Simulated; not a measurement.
# Fluorite-type ZrO2, displaced supercell (96 atoms): from LDA to hybrid functionals, part 3 of 3

What does exact exchange change in fluorite-type ZrO2, displaced supercell (96 atoms)?

Kohn-Sham DFT, PBE, PAW (set soft_2), plane waves.

The cell: 32 Zr and 64 O. The Brillouin zone is sampled at Γ only, in a cell whose shortest periodic width is 10 Å.

So far. Step 8 (Functional B3LYP): Forces differ from the reference by 139 meV/Å r.m.s., 8.5 % of their size; the pressure by +0.64 GPa and the gap by +1.8 eV. It took 6.3 min and 22 cycles; the reference's time can't be set against it, since the two runs asked for unlike analyses. Step 9 (With scf.occupations.width = 0.3): Forces differ from the reference by 23 meV/Å r.m.s., 1.4 % of their size; the energy by -0.87 meV/atom, the pressure by +0.062 GPa and the gap by +0.052 eV.

## 11. The reference in detail

With the settings judged, the reference run is read for its physics.

Length of the force by element:

```tsv
element	coordination	atoms	mean length of the force (eV/Å)	spread	least	most
O	all	64	2.43	1.15	0.773	6.19
Zr	all	32	2.77	1.34	0.646	7.57
```

Löwdin charges by element (they lack the spilled electrons, 0.035 e an atom on average):

```tsv
element	coordination	atoms	mean charge (e)	spread	least	most
O	all	64	-0.669	0.0286	-0.742	-0.604
Zr	all	32	1.44	0.0266	1.37	1.49
```

Density of states as counts of states in windows of 1 eV (from the Fermi level), total and the larger projections:

```tsv
from (eV)	to (eV)	total	O p	Zr d
-14	-9	0.0	0.0	0.0
-9	-8	1.3	0.8	0.4
-8	-7	21.5	14.6	5.9
-7	-6	77.2	54.7	19.5
-6	-5	61.1	46.1	11.5
-5	-4	82.5	68.9	8.7
-4	-3	61.0	52.2	6.3
-3	-2	55.7	50.8	3.5
-2	-1	23.8	22.3	1.0
-1	1	0.0	0.0	0.0
1	2	26.6	2.8	23.0
2	3	63.2	6.2	55.3
3	4	46.7	6.3	37.6
```

The curve was stored every 0.100 eV, coarse against its broadening of 0.08 eV, so these counts are rough.

Between -26 and -14 eV lie 128 more states.

The stored curve holds about 512 of the 768 electrons; the rest, give or take the few that broadening carries across the Fermi level, lie in deeper levels below its range.

The levels nearest the highest filled one (over half full), pooled over k-points and spins:

```tsv
level less the highest filled one (eV)	occupation
-0.376	2
-0.325	2
-0.257	2
-0.171	2
-0.0415	2
0	2
2.63	0
2.65	0
2.74	0
2.85	0
2.88	0
2.96	0
```

Valence density in the ac plane at fractional y = 0.120, with atoms of O within 0.2 Å of it. It is the smooth field of the valence electrons, not physical close to the nuclei.

Values in e/Å³, 13 rows by 16 columns, each cell a mean:
```
0.4 0.8 0.7 0.2 0.2 0.7 0.4 0.2 0.2 0.8 1.9 0.6 0.2 0.4 1.1 0.6
0.7 4.8 3.8 0.4 0.9 5.1 2.9 0.3 0.2 2.0 5.6 1.4 0.2 1.5 5.5 2.1
0.3 1.4 1.1 0.2 0.4 1.8 1.0 0.2 0.1 0.4 0.8 0.3 0.2 0.4 1.2 0.6
0.2 0.6 0.6 0.2 0.1 0.3 0.3 0.2 0.2 0.5 0.5 0.2 0.2 0.5 0.6 0.2
0.5 3.8 4.3 0.6 0.2 2.3 3.8 0.7 0.5 3.8 4.0 0.5 0.4 3.6 4.2 0.6
0.3 1.4 1.5 0.3 0.2 2.1 3.4 0.7 0.4 1.7 1.8 0.3 0.2 1.5 1.7 0.4
0.2 0.3 0.2 0.1 0.1 0.3 0.4 0.2 0.2 0.4 0.4 0.1 0.1 0.3 0.3 0.2
0.4 2.8 2.7 0.4 0.2 1.6 2.8 0.6 0.4 3.0 3.7 0.5 0.3 2.5 2.9 0.5
0.5 3.2 3.1 0.4 0.3 2.1 3.6 0.7 0.3 2.0 2.5 0.4 0.4 2.9 3.4 0.5
0.2 0.3 0.3 0.1 0.1 0.3 0.4 0.2 0.1 0.2 0.2 0.2 0.2 0.3 0.3 0.2
0.3 1.6 1.6 0.3 0.2 1.7 2.9 0.6 0.2 1.1 1.5 0.4 0.3 1.2 2.0 0.4
0.5 4.0 4.2 0.5 0.3 2.5 4.3 0.9 0.4 3.5 4.9 0.7 0.3 2.7 4.6 0.9
0.3 0.6 0.5 0.2 0.1 0.3 0.4 0.2 0.3 0.6 0.7 0.2 0.1 0.4 0.6 0.3
```
Columns run along a (10.1 Å), rows up along c (10.1 Å). Atoms in or near the plane, at fractional coordinates: O at (0.12, 0.12), O at (0.38, 0.13), O at (0.38, 0.37), O at (0.11, 0.37), O at (0.12, 0.63), O at (0.38, 0.61), O at (0.35, 0.86), O at (0.11, 0.87), O at (0.62, 0.12), O at (0.88, 0.12), O at (0.87, 0.37), O at (0.62, 0.38), O at (0.62, 0.63), O at (0.87, 0.63) and more.

Electrostatic potential energy in the ac plane at fractional y = 0.120, with atoms of O within 0.2 Å of it. With pseudopotentials it is smooth inside the atoms' cores, unlike the true potential.

Ten even steps from '0' (-35 eV) to '9' (16 eV), each cell a mean:
```
7899998899999888888998999988
8865799997699999732599996468
9710399961159999600389982027
9720399951049999832599983138
9976899986689999998988998789
8999999999999989999988899998
8999999999999889999988999998
9953499999779999646999963589
9820179995116998201799820169
9842489994005998313899941389
8888999998558988878999998898
7899999999999888999999999998
8899999999999888999999999998
9864699998668998534899975699
9720289995116998201699820179
9820289995116999524899930279
9987899999779999999999987899
8899998899999889999888899999
8899999999989889999888899999
9965699996337999866898975589
9720179994005998301699940159
9830289996237998301699951269
8876899999999888757999997788
7899998899999877899998899987
```
Columns run along a (10.1 Å; values clipped at the 3rd and 97th percentile), rows up along c (10.1 Å). Atoms in or near the plane, at fractional coordinates: O at (0.12, 0.12), O at (0.38, 0.13), O at (0.38, 0.37), O at (0.11, 0.37), O at (0.12, 0.63), O at (0.38, 0.61), O at (0.35, 0.86), O at (0.11, 0.87), O at (0.62, 0.12), O at (0.88, 0.12), O at (0.87, 0.37), O at (0.62, 0.38), O at (0.62, 0.63), O at (0.87, 0.63) and more.

Mean Löwdin charges: O -0.67, Zr +1.44 e (they miss 0.44 % of the electrons, so they add up to more than the cell's charge). The largest share in the top eV of filled states is O p (94 % of the projected weight), and in the lowest eV of empty states Zr d (89 % of the projected weight).

## 12. Local order

Bonds and neighbours are counted at the geometry of the runs.

Density 6.28 g/cm³, 10.86 Å³ an atom.

Pair distribution functions g(r), in bins of 0.2 Å:

```tsv
r (Å)	total	O-O	O-Zr	Zr-Zr
1.80	0.13	0.00	0.29	0.00
2.00	1.36	0.00	3.07	0.00
2.20	2.45	0.17	5.33	0.00
2.40	2.05	2.65	1.95	0.00
2.60	1.23	2.59	0.19	0.00
2.80	0.27	0.61	0.00	0.00
3.00	0.02	0.05	0.00	0.00
3.20	0.04	0.04	0.00	0.23
3.40	1.08	1.73	0.00	2.82
3.60	2.15	3.16	0.00	6.67
3.80	0.77	1.06	0.09	2.34
4.00	0.92	0.09	1.98	0.05
4.20	2.47	0.78	4.79	0.00
4.40	1.44	1.42	1.81	0.00
4.60	0.27	0.46	0.15	0.04
4.80	0.09	0.14	0.00	0.28
5.00	0.52	0.81	0.00	1.42
5.20	0.51	0.54	0.32	1.21
5.40	1.06	0.46	1.90	0.08
5.60	2.19	2.50	2.42	0.00
5.80	1.00	1.79	0.44	0.09
6.00	0.63	1.01	0.03	1.56
6.20	1.53	2.17	0.14	4.52
6.40	1.10	0.93	1.10	1.76
6.60	1.21	0.07	2.60	0.15
6.80	0.43	0.03	0.91	0.07
7.00	0.32	0.43	0.06	0.94
7.20	0.71	0.84	0.37	1.53
```

Bonds by pair of elements; cutoffs follow the first minimum of g(r), held within bounds set by covalent radii, and pairs that aren't listed don't count as bonded:

```tsv
pair A-B	cutoff (Å)	bonds	mean length (Å)	spread (Å)	shortest (Å)	B about A	A about B
O-Zr	2.88	256	2.20	0.138	1.88	4	8
```

How many atoms have how many bonded neighbours:

```tsv
element	mean	4	8
O	4	64	0
Zr	8	0	32
```

For some of the pairs, g(r) has its first main peak near 2.49 Å (O-O), 2.17 Å (O-Zr) and 3.58 Å (Zr-Zr). By these cutoffs all O atoms have 4 and all Zr atoms have 8 bonded neighbours.

Local excerpt of 11 atoms (numbers count through the whole input) about O26, picked at random; x, y, z are measured from there.

```tsv
atom	x	y	z	distance (Å)	bonds	Löwdin charge (e)	Fx	Fy	Fz (eV/Å)
O26	0.00	0.00	0.00	0.00	4	-0.61	2.01	5.48	2.06
Zr25	-1.21	-0.94	-1.14	1.91	8	1.44	-2.68	-0.33	-2.15
Zr31	1.33	-0.88	1.24	2.02	8	1.45	1.13	-0.70	0.77
O9	-0.02	-2.13	-0.02	2.13	4	-0.66	1.45	-3.94	0.36
Zr34	1.21	1.68	-1.09	2.35	8	1.45	0.56	0.21	-1.48
Zr28	-1.22	1.58	1.24	2.35	8	1.46	-1.94	0.77	1.22
O48	0.00	0.36	-2.41	2.44	4	-0.74	-0.42	0.42	-1.29
O78	-2.49	0.45	0.05	2.53	4	-0.67	0.23	-0.92	0.42
O36	0.00	0.31	2.60	2.62	4	-0.70	1.07	0.86	-1.15
O30	2.72	0.35	-0.04	2.74	4	-0.67	-2.80	-0.08	-0.88
O33	0.04	2.78	0.17	2.78	4	-0.63	-0.04	-0.54	-0.78
```

The column of bonds counts only the pairs O-Zr within 2.88 Å; other neighbours, such as metal atoms beside each other in a compound, aren't counted, and periodic images can show an atom twice.

## 13. Results

```yaml
free_energy_per_atom: -1774.4047 eV/atom
density: 6.28 g/cm³
pressure: 15.73 GPa
r_m_s_force_component: 1.629 eV/Å
spacing_of_highest_filled_and_lowest_empty_level: 2.63 eV
wall_time_of_the_8_dft_runs: 21 min
```

What this shows: In order of size, the gap is 2.53 eV (LDA), 2.57 eV (PBEsol), 2.63 eV (PBE), 3.01 eV (r2SCAN), 4.06 eV (HSE06), 4.41 eV (B3LYP) and 4.82 eV (PBE0). Among the changes of functional, dispersion, potentials or spin set against this reference, functional B3LYP moves the forces most, by 139 meV/Å r.m.s. (8.5 %). The gap changes by +1.43 eV with HSE06.

Between filled and empty levels lie 2.63 eV at Γ alone; the mesh holds the band edges only if they fold onto it, so the gap at this level can be narrower or closed, while semilocal functionals tend to narrow gaps against experiment. With the cutoffs above, all O atoms have 4 and all Zr atoms have 8 bonded neighbours.

**Limits.** The geometry was built by rule, was displaced at random and isn't relaxed at this level: its force components are 1.6 eV/Å r.m.s. The pressure of 16 GPa belongs to a cell and atoms that aren't relaxed at this level.

Wall times in the study that this comes from, which may hold more runs than are used here (ZrO2, 96 atoms, k-mesh 1×1×1), all on 4 threads of Arm Neoverse V2, shared host:

| run | level | cutoff | wall time |
| --- | --- | --- | --- |
| SCF and DOS | PBE | 420 eV | 27 s |
| SCF and DOS | HSE06 | 420 eV | 6.2 min |
| SCF and DOS | r2SCAN | 500 eV | 43 s |
| SCF and DOS | LDA | 420 eV | 23 s |
| SCF and DOS | PBE0 | 420 eV | 6.4 min |
| SCF and DOS | PBEsol | 420 eV | 24 s |
| SCF and DOS | B3LYP | 420 eV | 6.3 min |
| SCF and DOS (altered settings) | PBE | 420 eV | 26 s |

[Logs are printed without paths, hosts, clocks, repeated set-up lines and the standing remarks that a program may print on its own settings, such as how far it seeks lower states.]

[Hosts, paths, dates, database ids (printed as entryN), source tags and the programs' standing remarks are cut or masked in the printed files.]
